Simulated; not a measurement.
# A homologous series of junctions, from (CH2)2 chain with methyl sulfide ends, between Au (111) faces with adatoms

Wanted: G and thermopower along the series, and a fit against length.

Calculated with an electronic-structure code; DFT PBE, plane waves, PAW; relaxation of a junction, electrodes held but for their tips, in the first sound run; inputs show where later runs differ.

**1. The structure**

The cell holds 90 atoms: 74 Au, 2 S, 4 C and 10 H. Cell: a = 8.825 Å, b = 8.825 Å, c = 29.512 Å, α = 90.0°, β = 90.0°, γ = 60.0°. Electrodes: Au (111) 3x3 face with an adatom; the apex atoms were set 8.232 Å apart; the free molecule is CSCCSC. Regions: lower lead, 37 atoms (37 Au); bridge, 16 atoms (2 S, 4 C and 10 H); upper lead, 37 atoms (37 Au). The structure is stacked along c, and the current runs across the ab planes.

**2. Relaxing the junction, 90 atoms, molecule alkane C2, methyl sulfide ends, units 2**

The bridge and the electrodes' tips relax, while 72 atoms stay at the lead's spacing, so that the ends still repeat as a lead.

File input.yaml:

```yaml
crystal:
  lattice:
    - [8.8246926292, 0.0, 0.0]
    - [4.4123463146, 7.6424079975, 0.0]
    - [0.0, 0.0, 29.5117226363]
  atoms:
    - { symbol: Au, position: [0.722222222, 0.722222222, 0.0] }
    - { symbol: Au, position: [0.722222222, 0.055555556, 0.0] }
    - { symbol: Au, position: [0.722222222, 0.388888889, 0.0] }
    - { symbol: Au, position: [0.055555556, 0.722222222, 0.0] }
    - { symbol: Au, position: [0.055555556, 0.055555556, 0.0] }
    - { symbol: Au, position: [0.055555556, 0.388888889, 0.0] }
    - { symbol: Au, position: [0.388888889, 0.722222222, 0.0] }
    - { symbol: Au, position: [0.388888889, 0.055555556, 0.0] }
    - { symbol: Au, position: [0.388888889, 0.388888889, 0.0] }
    - { symbol: Au, position: [0.833333333, 0.833333333, 0.081383833] }
    - { symbol: Au, position: [0.833333333, 0.166666667, 0.081383833] }
    - { symbol: Au, position: [0.833333333, 0.5, 0.081383833] }
    - { symbol: Au, position: [0.166666667, 0.833333333, 0.081383833] }
    - { symbol: Au, position: [0.166666667, 0.166666667, 0.081383833] }
    - { symbol: Au, position: [0.166666667, 0.5, 0.081383833] }
    - { symbol: Au, position: [0.5, 0.833333333, 0.081383833] }
    - { symbol: Au, position: [0.5, 0.166666667, 0.081383833] }
    - { symbol: Au, position: [0.5, 0.5, 0.081383833] }
    - { symbol: Au, position: [0.944444444, 0.944444444, 0.162767667] }
    - { symbol: Au, position: [0.944444444, 0.277777778, 0.162767667] }
    - { symbol: Au, position: [0.944444444, 0.611111111, 0.162767667] }
    - { symbol: Au, position: [0.277777778, 0.944444444, 0.162767667] }
    - { symbol: Au, position: [0.277777778, 0.277777778, 0.162767667] }
    - { symbol: Au, position: [0.277777778, 0.611111111, 0.162767667] }
    - { symbol: Au, position: [0.611111111, 0.944444444, 0.162767667] }
    - { symbol: Au, position: [0.611111111, 0.277777778, 0.162767667] }
    - { symbol: Au, position: [0.611111111, 0.611111111, 0.162767667] }
    - { symbol: Au, position: [0.055555556, 0.055555556, 0.2441515] }
    - { symbol: Au, position: [0.055555556, 0.388888889, 0.2441515] }
    - { symbol: Au, position: [0.055555556, 0.722222222, 0.2441515] }
    - { symbol: Au, position: [0.388888889, 0.055555556, 0.2441515] }
    - { symbol: Au, position: [0.388888889, 0.388888889, 0.2441515] }
    - { symbol: Au, position: [0.388888889, 0.722222222, 0.2441515] }
    - { symbol: Au, position: [0.722222222, 0.055555556, 0.2441515] }
    - { symbol: Au, position: [0.722222222, 0.388888889, 0.2441515] }
    - { symbol: Au, position: [0.722222222, 0.722222222, 0.2441515] }
    - { symbol: Au, position: [0.5, 0.5, 0.319838465] }
    - { symbol: S, position: [0.370093885, 0.51843591, 0.392938261] }
    - { symbol: C, position: [0.187844576, 0.739293605, 0.398357102] }
    - { symbol: C, position: [0.518134946, 0.525454226, 0.43515014] }
    - { symbol: C, position: [0.456411994, 0.52545254, 0.483465998] }
    - { symbol: S, position: [0.611470384, 0.518435958, 0.525677936] }
    - { symbol: C, position: [0.572860625, 0.739293838, 0.520258967] }
    - { symbol: H, position: [0.091232265, 0.761763572, 0.37214551] }
    - { symbol: H, position: [0.231567327, 0.834359943, 0.393769244] }
    - { symbol: H, position: [0.124773897, 0.75847841, 0.431367469] }
    - { symbol: H, position: [0.531151961, 0.640255727, 0.428268144] }
    - { symbol: H, position: [0.646537753, 0.409305044, 0.429559957] }
    - { symbol: H, position: [0.444161025, 0.40930161, 0.489055942] }
    - { symbol: H, position: [0.328592449, 0.640252186, 0.490348325] }
    - { symbol: H, position: [0.647000165, 0.761765874, 0.546470973] }
    - { symbol: H, position: [0.434070958, 0.834359647, 0.524845834] }
    - { symbol: H, position: [0.616749208, 0.758477575, 0.487248891] }
    - { symbol: Au, position: [0.5, 0.5, 0.598777701] }
    - { symbol: Au, position: [0.277777778, 0.277777778, 0.674464666] }
    - { symbol: Au, position: [0.277777778, 0.611111111, 0.674464666] }
    - { symbol: Au, position: [0.277777778, 0.944444444, 0.674464666] }
    - { symbol: Au, position: [0.611111111, 0.277777778, 0.674464666] }
    - { symbol: Au, position: [0.611111111, 0.611111111, 0.674464666] }
    - { symbol: Au, position: [0.611111111, 0.944444444, 0.674464666] }
    - { symbol: Au, position: [0.944444444, 0.277777778, 0.674464666] }
    - { symbol: Au, position: [0.944444444, 0.611111111, 0.674464666] }
    - { symbol: Au, position: [0.944444444, 0.944444444, 0.674464666] }
    - { symbol: Au, position: [0.388888889, 0.388888889, 0.7558485] }
    - { symbol: Au, position: [0.388888889, 0.722222222, 0.7558485] }
    - { symbol: Au, position: [0.388888889, 0.055555556, 0.7558485] }
    - { symbol: Au, position: [0.722222222, 0.388888889, 0.7558485] }
    - { symbol: Au, position: [0.722222222, 0.722222222, 0.7558485] }
    - { symbol: Au, position: [0.722222222, 0.055555556, 0.7558485] }
    - { symbol: Au, position: [0.055555556, 0.388888889, 0.7558485] }
    - { symbol: Au, position: [0.055555556, 0.722222222, 0.7558485] }
    - { symbol: Au, position: [0.055555556, 0.055555556, 0.7558485] }
    - { symbol: Au, position: [0.5, 0.5, 0.837232333] }
    - { symbol: Au, position: [0.5, 0.833333333, 0.837232333] }
    - { symbol: Au, position: [0.5, 0.166666667, 0.837232333] }
    - { symbol: Au, position: [0.833333333, 0.5, 0.837232333] }
    - { symbol: Au, position: [0.833333333, 0.833333333, 0.837232333] }
    - { symbol: Au, position: [0.833333333, 0.166666667, 0.837232333] }
    - { symbol: Au, position: [0.166666667, 0.5, 0.837232333] }
    - { symbol: Au, position: [0.166666667, 0.833333333, 0.837232333] }
    - { symbol: Au, position: [0.166666667, 0.166666667, 0.837232333] }
    - { symbol: Au, position: [0.611111111, 0.611111111, 0.918616167] }
    - { symbol: Au, position: [0.611111111, 0.944444444, 0.918616167] }
    - { symbol: Au, position: [0.611111111, 0.277777778, 0.918616167] }
    - { symbol: Au, position: [0.944444444, 0.611111111, 0.918616167] }
    - { symbol: Au, position: [0.944444444, 0.944444444, 0.918616167] }
    - { symbol: Au, position: [0.944444444, 0.277777778, 0.918616167] }
    - { symbol: Au, position: [0.277777778, 0.611111111, 0.918616167] }
    - { symbol: Au, position: [0.277777778, 0.944444444, 0.918616167] }
    - { symbol: Au, position: [0.277777778, 0.277777778, 0.918616167] }
kpoints:
  mp_grid: { grid: [2, 2, 1] }
scf:
  occupations: { method: fermi_dirac, width: 0.1 }
hamiltonian:
  xc: pbe
relax:
  constraints:
    - { sites: [0, 1, 2, 3, 4, 5, 6, 7, 8, 9, 10, 11, 12, 13, 14, 15, 16, 17, 18, 19, 20, 21, 22, 23, 24, 25, 26, 27, 28, 29, 30, 31, 32, 33, 34, 35, 54, 55, 56, 57, 58, 59, 60, 61, 62, 63, 64, 65, 66, 67, 68, 69, 70, 71, 72, 73, 74, 75, 76, 77, 78, 79, 80, 81, 82, 83, 84, 85, 86, 87, 88, 89] }
  f_tol: 0.05
  max_steps: 35
```

On the command line:

```
$ dft run input.yaml --threads 16 --pin off --max-ram 61440MiB --backend cuda --events-out ev --progress --plain --runs-dir out --max-vram 78GiB
```

Numbers of over 12 decimals in the logs are rounded to 6 here.

The log of the run:

```text
Engine: dft, aarch64-unknown-linux-gnu
Pseudopotentials: kind: paw
Pseudopotential: Au, paw, valence charge 19, recommended cutoff 420 eV (normal), Au.paw
Pseudopotential: S, paw, valence charge 6, recommended cutoff 420 eV (normal), S.paw
Pseudopotential: C, paw, valence charge 4, recommended cutoff 420 eV (normal), C.paw
Pseudopotential: H, paw, valence charge 1, recommended cutoff 420 eV (normal), H.paw
Functional definition: PBE
  parameter kappa = 0.804
  parameter beta = 0.066725
  exchange = pbe_x(kappa = kappa, mu = beta*pi^2/3)
  correlation = pbe_c(beta = beta)
[...]
Crystal: 90 atoms, lattice volume = 1990.327 Å³
Basis set: ecut = 420 eV, 38973 PW (Γ), exchange–correlation on 120×120×400 points (8 copies of the dense FFT grid, shifted against one another)
Bands: 867, of which v1, the nominal top of the filled ones, is band 722 counted from 1 (721 counted from 0)
Symmetry: 1 space group operations
Space group: P1 (ITA 1), of the structure as read, at distance tolerance 1.3e-4 Å
k-points: 4
Non-local potential: Au, projectors of the file, l = 0: 3, l = 1: 2, l = 2: 2, l = 3: 1
Non-local potential: S, projectors of the file, l = 0: 2, l = 1: 2, l = 2: 2
Non-local potential: C, projectors of the file, l = 0: 2, l = 1: 2, l = 2: 1
Non-local potential: H, projectors of the file, l = 0: 2, l = 1: 1
PAW form: soft (Blöchl's): semilocal exchange-correlation on the pseudo side does not see the compensation charge
PAW one-centre angular grid: Au, 590 points (default); XC on 64 Gauss nodes
PAW one-centre angular grid: S, 110 points (default); XC on 64 Gauss nodes
PAW one-centre angular grid: C, 110 points (default); XC on 64 Gauss nodes
PAW one-centre angular grid: H, 110 points (default); XC on 64 Gauss nodes
Initial density: superposition of atomic densities (neutral atoms: chi_scale 0, normalization atom), corrected by the library's trained network
Initial wavefunctions: pseudopotential atomic-orbital guess
[...]
Functional: x = pbe(κ = 0.804, μ = 0.219515), c = pbe(β = 0.066725)
SCF iter   1: F=—  HF=-976011.036767 eV  |F-HF|=—  |Δ(HF+E_count)|=         —  Δρ=3.63e-3  dr2=6.75e0  ethr=1.77e-3  ⟨swp⟩=6.0  Hψ=13189  notcnv=0  defer=83
preconditioner: auto → LDOS  [metal: Δε(μ)=0.119 eV  Ē_g=9.078 eV  σ=0.100 eV  W_gap=0.28  n_scr=600 (ndim 8)  ℏωp=24.3 eV  f_vac=0.258  D(μ)=39.36/eV (n_scr^D=238)  β→1.0]
SCF iter   2: F=—  HF=-976010.871954 eV  |F-HF|=—  |Δ(HF+E_count)|=   1.65e-1  Δρ=2.47e-3  dr2=2.49e-1  ethr=4.68e-4  ⟨swp⟩=2.0  Hψ=4073  notcnv=0  defer=409
[...]
SCF iter   7: F=-976010.832990 eV  HF=-976010.833006 eV  |F-HF|=1.53e-5  |Δ(HF+E_count)|=   1.97e-5  Δρ=1.46e-5  dr2=1.70e-5  ethr=4.33e-9  ⟨swp⟩=2.0  Hψ=10722  notcnv=0
SCF 1 converged in 7 iterations: F = -976010.832990 eV  dr2 = 1.70e-5
  greatest PAW one-centre occupation: 1.000 electrons in one spin orbital (limit 2), on the Au atom at site 34 (counted from 0), in its partial waves of l = 0
relax step   1: F+E_penalty+E_count = -976010.83299043 eV  Δ(F+E_penalty+E_count) = +0.000e0 eV  max|allowed force component| = 2.742e-1 eV/Å  Δτ_max = 0.0000 Å  (7 SCF iters, dr2 threshold 6.25e-5 eV, accepted)
[...]
iter 1 solved again at ethr=3.79e-5 eV; its pass at ethr=3.10e-3 eV (dr2=5.47e-1 eV) is discarded
SCF iter   1: F=—  HF=-976010.975647 eV  |F-HF|=—  |Δ(HF+E_count)|=         —  Δρ=7.45e-3  dr2=5.50e-1  ethr=3.79e-5  ⟨swp⟩=1.0  Hψ=13624  notcnv=0  defer=192
preconditioner: auto → LDOS  [metal: Δε(μ)=0.108 eV  Ē_g=9.033 eV  σ=0.100 eV  W_gap=0.26  n_scr=600 (ndim 8)  ℏωp=24.3 eV  f_vac=0.258  D(μ)=37.55/eV (n_scr^D=214)  β→1.0]
SCF iter   2: F=—  HF=-976010.959536 eV  |F-HF|=—  |Δ(HF+E_count)|=   1.61e-2  Δρ=2.51e-3  dr2=2.19e-1  ethr=3.79e-5  ⟨swp⟩=3.5  Hψ=5261  notcnv=0  defer=192
[...]
SCF iter   6: F=-976010.887958 eV  HF=-976010.887959 eV  |F-HF|=1.51e-6  |Δ(HF+E_count)|=   5.44e-6  Δρ=1.37e-5  dr2=3.86e-6  ethr=3.25e-10  ⟨swp⟩=3.0  Hψ=13749  notcnv=0
SCF 2 converged in 6 iterations: F = -976010.887958 eV  dr2 = 3.86e-6
relax step   2: F+E_penalty+E_count = -976010.88795777 eV  Δ(F+E_penalty+E_count) = -5.497e-2 eV  max|allowed force component| = 4.037e-1 eV/Å  Δτ_max = 0.1948 Å  (6 SCF iters, dr2 threshold 4.70e-6 eV, accepted)
[...]
relax step   3: F+E_penalty+E_count = -976010.91181378 eV  Δ(F+E_penalty+E_count) = -2.386e-2 eV  max|allowed force component| = 1.160e-1 eV/Å  Δτ_max = 0.0814 Å  (5 SCF iters, dr2 threshold 1.02e-5 eV, accepted)
[...]
relax step   4: F+E_penalty+E_count = -976010.83791737 eV  Δ(F+E_penalty+E_count) = +7.390e-2 eV  max|allowed force component| = 7.745e-1 eV/Å  Δτ_max = 0.0956 Å  (8 SCF iters, rejected (line search))
[...]
relax step   5: F+E_penalty+E_count = -976010.91865441 eV  Δ(F+E_penalty+E_count) = -6.841e-3 eV  max|allowed force component| = 3.399e-2 eV/Å  Δτ_max = 0.0466 Å  (8 SCF iters, accepted)
[...]
relax step   6: F+E_penalty+E_count = -976010.92170576 eV  Δ(F+E_penalty+E_count) = -3.051e-3 eV  max|allowed force component| = 3.802e-2 eV/Å  Δτ_max = 0.0553 Å  (7 SCF iters, accepted)
[...]
relax step   7: F+E_penalty+E_count = -976010.92403758 eV  Δ(F+E_penalty+E_count) = -2.332e-3 eV  max|allowed force component| = 2.459e-2 eV/Å  Δτ_max = 0.0878 Å  (8 SCF iters, accepted)
[...]
relax step   8: F+E_penalty+E_count = -976010.92506052 eV  Δ(F+E_penalty+E_count) = -1.023e-3 eV  max|allowed force component| = 3.473e-2 eV/Å  Δτ_max = 0.0711 Å  (7 SCF iters, accepted)
[...]
- { symbol: Au, position: [0.055556, 0.388889, 0.244151] }
    - { symbol: Au, position: [0.055556, 0.722222222, 0.244151] }
    - { symbol: Au, position: [0.388889, 0.055556, 0.244151] }
    - { symbol: Au, position: [0.388889, 0.388889, 0.244151] }
    - { symbol: Au, position: [0.388889, 0.722222222, 0.244151] }
    - { symbol: Au, position: [0.722222222, 0.055556, 0.244151] }
    - { symbol: Au, position: [0.722222, 0.388889, 0.244151] }
    - { symbol: Au, position: [0.722222, 0.722222222, 0.244151] }
    - { symbol: Au, position: [0.513251, 0.490409, 0.318301] }
    - { symbol: S, position: [0.376199, 0.530541, 0.390343] }
    - { symbol: C, position: [0.191182, 0.752183, 0.387463] }
    - { symbol: C, position: [0.508820, 0.551086, 0.435261] }
    - { symbol: C, position: [0.436616, 0.552479, 0.482314] }
    - { symbol: S, position: [0.591929, 0.528149, 0.527043] }
    - { symbol: C, position: [0.563442, 0.746875, 0.528821] }
    - { symbol: H, position: [0.111362, 0.753749, 0.358777] }
    - { symbol: H, position: [0.235391, 0.846144, 0.380948] }
    - { symbol: H, position: [0.114656, 0.783455, 0.418816] }
    - { symbol: H, position: [0.519182, 0.667841, 0.428491] }
    - { symbol: H, position: [0.639150, 0.435650, 0.430989] }
    - { symbol: H, position: [0.418267, 0.439164, 0.486765] }
    - { symbol: H, position: [0.311052, 0.671339, 0.489007] }
    - { symbol: H, position: [0.642971, 0.747162, 0.557342] }
    - { symbol: H, position: [0.426257, 0.844882, 0.535066] }
    - { symbol: H, position: [0.611092, 0.773682, 0.497228] }
    - { symbol: Au, position: [0.494947, 0.500400, 0.600337] }
    - { symbol: Au, position: [0.277778, 0.277777778, 0.674464666] }
    - { symbol: Au, position: [0.277778, 0.611111111, 0.674464666] }
    - { symbol: Au, position: [0.277778, 0.944444, 0.674464666] }
    - { symbol: Au, position: [0.611111, 0.277777778, 0.674464666] }
    - { symbol: Au, position: [0.611111111, 0.611111111, 0.674464666] }
    - { symbol: Au, position: [0.611111, 0.944444, 0.674464666] }
    - { symbol: Au, position: [0.944444, 0.277777778, 0.674464666] }
    - { symbol: Au, position: [0.944444, 0.611111111, 0.674464666] }
    - { symbol: Au, position: [0.944444444, 0.944444, 0.674464666] }
    - { symbol: Au, position: [0.388889, 0.388889, 0.7558485] }
    - { symbol: Au, position: [0.388889, 0.722222222, 0.7558485] }
    - { symbol: Au, position: [0.388889, 0.055556, 0.7558485] }
    - { symbol: Au, position: [0.722222, 0.388889, 0.7558485] }
    - { symbol: Au, position: [0.722222, 0.722222222, 0.7558485] }
    - { symbol: Au, position: [0.722222222, 0.055556, 0.7558485] }
    - { symbol: Au, position: [0.055556, 0.388889, 0.7558485] }
    - { symbol: Au, position: [0.055556, 0.722222222, 0.7558485] }
    - { symbol: Au, position: [0.055555556, 0.055556, 0.7558485] }
    - { symbol: Au, position: [0.500000, 0.500000, 0.837232333] }
    - { symbol: Au, position: [0.500000, 0.833333, 0.837232333] }
    - { symbol: Au, position: [0.500000, 0.166667, 0.837232333] }
    - { symbol: Au, position: [0.833333, 0.500000, 0.837232333] }
    - { symbol: Au, position: [0.833333333, 0.833333, 0.837232333] }
    - { symbol: Au, position: [0.833333, 0.166667, 0.837232333] }
    - { symbol: Au, position: [0.166667, 0.500000, 0.837232333] }
    - { symbol: Au, position: [0.166667, 0.833333, 0.837232333] }
    - { symbol: Au, position: [0.166667, 0.166667, 0.837232333] }
    - { symbol: Au, position: [0.611111111, 0.611111111, 0.918616167] }
    - { symbol: Au, position: [0.611111, 0.944444, 0.918616167] }
    - { symbol: Au, position: [0.611111, 0.277777778, 0.918616167] }
    - { symbol: Au, position: [0.944444, 0.611111111, 0.918616167] }
    - { symbol: Au, position: [0.944444444, 0.944444, 0.918616167] }
    - { symbol: Au, position: [0.944444, 0.277777778, 0.918616167] }
    - { symbol: Au, position: [0.277778, 0.611111111, 0.918616167] }
    - { symbol: Au, position: [0.277778, 0.944444, 0.918616167] }
    - { symbol: Au, position: [0.277778, 0.277777778, 0.918616167] }
```

Wall time 17 s (1 × NVIDIA GB200 with 16 threads of Arm Neoverse V2, shared host); peak memory 1.8 GiB; 50 s of CPU time.

Relaxation path:

| step | energy less that of the first step (eV) | largest force component (eV/Å) |
| --- | --- | --- |
| 1 | 0.0000 | 0.2742 |
| 2 | -0.0550 | 0.4037 |
| 3 | -0.0788 | 0.1160 |
| 4 | -0.0049 | 0.7745 |
| 5 | -0.0857 | 0.0340 |
| 6 | -0.0887 | 0.0380 |
| 7 | -0.0910 | 0.0246 |
| 8 | -0.0921 | 0.0347 |

Relaxation step 4 was tried and not accepted.

The atoms that moved most (Å):

| atom | dx | dy | dz | length |
| --- | --- | --- | --- | --- |
| H44 | 0.142 | -0.061 | -0.395 | 0.424 |
| H46 | 0.021 | 0.191 | -0.370 | 0.417 |
| H45 | 0.086 | 0.090 | -0.378 | 0.398 |
| H51 | -0.100 | -0.112 | 0.321 | 0.354 |
| C39 | 0.086 | 0.099 | -0.321 | 0.347 |
| H53 | 0.017 | 0.116 | 0.295 | 0.317 |
| H52 | -0.023 | 0.080 | 0.302 | 0.313 |
| C43 | -0.050 | 0.058 | 0.253 | 0.264 |

Numbers from this step:

- energy at zero smearing: -976010.3239 eV

The largest force component on a free atom ends at 0.035 eV/Å, under the limit of 0.05. The apex atoms end 8.32 Å apart, and their nearest bridge atoms lie at 2.38 Å (Au–S) and 2.38 Å (Au–S).

(Continued in part 2 of 4.)

[Logs are printed without paths, hosts, clocks, repeated set-up lines and the standing remarks that a program may print on its own settings, such as how far it seeks lower states.]

[Hosts, paths, dates, database ids (printed as entryN), source tags and the programs' standing remarks are cut or masked in the printed files.]
